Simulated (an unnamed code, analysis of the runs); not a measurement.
# From contact to tunnelling in a linear As chain, part 3 of 3

How fast does the current decay across a gap in a linear As chain?

unnamed code; DFT PBEsol, plane waves, PAW; relaxation of a chain's period (the session's first sound run).

So far, conductance of the junction (G₀): step 4 (transmission between the leads, stretch of the bond -0.2 Å) 2.91; step 9 (stretch of the bond 1.8 Å) 0.190; step 11 (stretch of the bond 2.5 Å) 0.0342; step 12 (stretch of the bond 3.3 Å) 0.00475; step 13 (stretch of the bond 4.2 Å) 5.3e-4.

### 15. Fit (continued)

Least-squares line through the logarithm of the conductance of the junction (ln values against stretch of one bond). The fit:

| slope | intercept | r.m.s. residual | points |
| --- | --- | --- | --- |
| -2.452 | 2.752 | 0.006685 | 4 |

By hand, from the two widest gaps: β = ln(0.00475 / 5.3e-4) / 0.9 Å = 2.43 per Å. With G ∝ exp(−2κd), κ = 1.216 Å⁻¹, and a flat barrier of ħ²κ²/2m = 3.81 eV·Å² × κ² = 5.64 eV would give it.

### 16. The same system on other settings: scf.initial_density.chi_scale = 0.3

This step: DFT PBEsol, plane waves, PAW; transmission of a junction in a chain; changed: scf.initial_density.chi_scale = 0.3 (unnamed code).

The atoms of the transmission run (1.2 Å) are kept and the input is varied, to see whether the result depends on it.

Input file input.yaml:

```yaml
crystal:
  lattice:
    - [7.5, 0.0, 0.0]
    - [0.0, 7.5, 0.0]
    - [0.0, 0.0, 33.3820397736]
  atoms:
    - { symbol: As, position: [0.5, 0.5, 0.0] }
    - { symbol: As, position: [0.5, 0.5, 0.068860895] }
    - { symbol: As, position: [0.5, 0.5, 0.137721789] }
    - { symbol: As, position: [0.5, 0.5, 0.206582684] }
    - { symbol: As, position: [0.5, 0.5, 0.275443579] }
    - { symbol: As, position: [0.5, 0.5, 0.344304474] }
    - { symbol: As, position: [0.5, 0.5, 0.413165368] }
    - { symbol: As, position: [0.5, 0.5, 0.517973737] }
    - { symbol: As, position: [0.5, 0.5, 0.586834632] }
    - { symbol: As, position: [0.5, 0.5, 0.655695526] }
    - { symbol: As, position: [0.5, 0.5, 0.724556421] }
    - { symbol: As, position: [0.5, 0.5, 0.793417316] }
    - { symbol: As, position: [0.5, 0.5, 0.862278211] }
    - { symbol: As, position: [0.5, 0.5, 0.931139105] }
kpoints:
  mp_grid: { grid: [1, 1, 4] }
scf:
  occupations: { method: fermi_dirac, width: 0.05 }
  initial_density: { chi_scale: 0.3 }
hamiltonian:
  xc: pbesol
output:
  transmission:
    e_range: [-2, 2]
    de: 0.035
    kmesh: [1, 1]
    reduced_basis: true
    leads: [[13, 0]]
  dos: { projected: true, e_range: [-4, 3] }
  write_potential: true
  write_density: true
  volumetric_format: npy
```

Run with:

```sh
$ dft run input.yaml --threads 4 --pin off --max-ram 8192MiB --backend cpu --events-out ev --progress --plain --runs-dir out
```

Wall time 35 s (4 threads of Arm Neoverse V2, shared host); peak memory 3.4 GiB.

This step gave:

| Property | Result |
| --- | --- |
| energy at zero smearing | -67363.5017 eV |
| transmission at the energy nearest the Fermi level, one spin | 0.7514 |
| step of the lead's Hamiltonian | 68 meV |
| conductance of the junction | 0.7489 G₀ |

The transmission, one spin by energy, zero at the Fermi level:

| energy (eV) | transmission, one spin |
| --- | --- |
| -2.00 | 0.267 |
| -1.90 | 0.281 |
| -1.79 | 0.295 |
| -1.69 | 0.311 |
| -1.58 | 0.329 |
| -1.48 | 0.348 |
| -1.37 | 0.366 |
| -1.23 | 0.380 |
| -1.12 | 0.384 |
| -1.02 | 0.388 |
| -0.92 | 0.395 |
| -0.81 | 0.408 |
| -0.70 | 0.428 |
| -0.60 | 0.460 |
| -0.49 | 0.505 |
| -0.39 | 0.564 |
| -0.28 | 0.632 |
| -0.18 | 0.696 |
| -0.07 | 0.739 |
| -0.01 | 0.751 |
| 0.03 | 0.752 |
| 0.07 | 0.751 |
| 0.17 | 0.733 |
| 0.28 | 0.706 |
| 0.38 | 0.682 |
| 0.48 | 0.665 |
| 0.59 | 0.656 |
| 0.69 | 0.655 |
| 0.80 | 0.660 |
| 0.91 | 0.671 |
| 1.01 | 0.684 |
| 1.11 | 0.697 |
| 1.22 | 0.706 |
| 1.36 | 0.712 |
| 1.40 | 0.712 |
| 1.47 | 0.710 |
| 1.57 | 0.705 |
| 1.68 | 0.699 |
| 1.78 | 0.692 |
| 1.89 | 0.686 |
| 1.99 | 0.682 |

It took 35 s against 34 s for the run it varies, and the conductance is 0.749 G₀ against 0.749 G₀.

The transmission at the energy nearest the Fermi level, one spin, channels at the energy nearest the Fermi level, one spin, step of the lead's Hamiltonian and conductance of the lead as this run defines it stay within 0.2 % plus 0.001 of the run it varies.

### 17. A repeat with changed settings

This step: DFT PBEsol, plane waves, PAW; transmission of a junction in a chain; changed: output.transmission.e_range = [-0.02, 0.02], output.transmission.de = 0.01, scf.max_iter = 60 (unnamed code).

The input of the transmission run (1.2 Å) is made doubtful on purpose.

input.yaml, as its differences from that of step 16:

```diff
@@ -24,3 +24,3 @@
   occupations: { method: fermi_dirac, width: 0.05 }
-  initial_density: { chi_scale: 0.3 }
+  max_iter: 60
 hamiltonian:
@@ -29,4 +29,4 @@
   transmission:
-    e_range: [-2, 2]
-    de: 0.035
+    e_range: [-0.02, 0.02]
+    de: 0.01
     kmesh: [1, 1]
```

Elapsed: 18 s, on 4 threads; peak memory 3.4 GiB; 69 s of CPU time.

Residual by cycle:

cycle, log10 residual and a bar from the least value:
```
        1        0.2 ##############################
        2        0.1 #############################
        3       -1.6 #######################
        4       -3.0 ##################
        5       -4.0 ##############
        6       -5.4 ########
        7       -6.3 #####
        8       -7.6
```

The run finished. A setting was moved off its sound value on purpose, so it serves as a test and not as the result.

The fault put into the input: a range too narrow for a conductance (output.transmission.e_range = [-0.02, 0.02] and output.transmission.de = 0.01).

### 18. What came out

```json
{"conductance, bond stretched by -0.2 Å": "2.91 G₀", "conductance, bond stretched by 0.3 Å": "2.76 G₀", "conductance, bond stretched by 0.7 Å": "1.86 G₀", "conductance, bond stretched by 1.2 Å": "0.749 G₀", "conductance, bond stretched by 1.8 Å": "0.190 G₀", "conductance, bond stretched by 2.5 Å": "0.0342 G₀", "conductance, bond stretched by 3.3 Å": "0.00475 G₀", "conductance, bond stretched by 4.2 Å": "5.3e-4 G₀", "mean slope of −ln G over the 4 widest gaps": "2.45 per Å, one decade in 0.94 Å"}
```

**Reading.** The conductance falls from 2.91 G₀ to 5.3e-4 G₀ as the bond goes from -0.2 to 4.2 Å of stretch. If the last points tunnel through a flat barrier, the slope of 2.45 per Å, fitted over the 4 widest gaps, answers to an apparent barrier of 5.7 eV; this is no work function, since the chain's confinement and orbital character enter. The other bonds were kept at the relaxed length, so the jump to contact of a real chain is absent. Transport is coherent and elastic here: the atoms are frozen, so scattering by vibrations plays no part. In 8 runs the program finds the step of the lead's Hamiltonian too large, so longer leads may change the transmission. One term of the program's error estimate for a conductance, of a junction or of the perfect wire, reaches 13 % in this session. The lead's cell of one atom keeps the chain straight and evenly spaced; a zigzag or dimerised form may lie lower.

[Logs are printed without paths, hosts, clocks, repeated set-up lines and the standing remarks that a program may print on its own settings, such as how far it seeks lower states.]

[Hosts, paths, dates, database ids (printed as entryN), source tags and the programs' standing remarks are cut or masked in the printed files.]
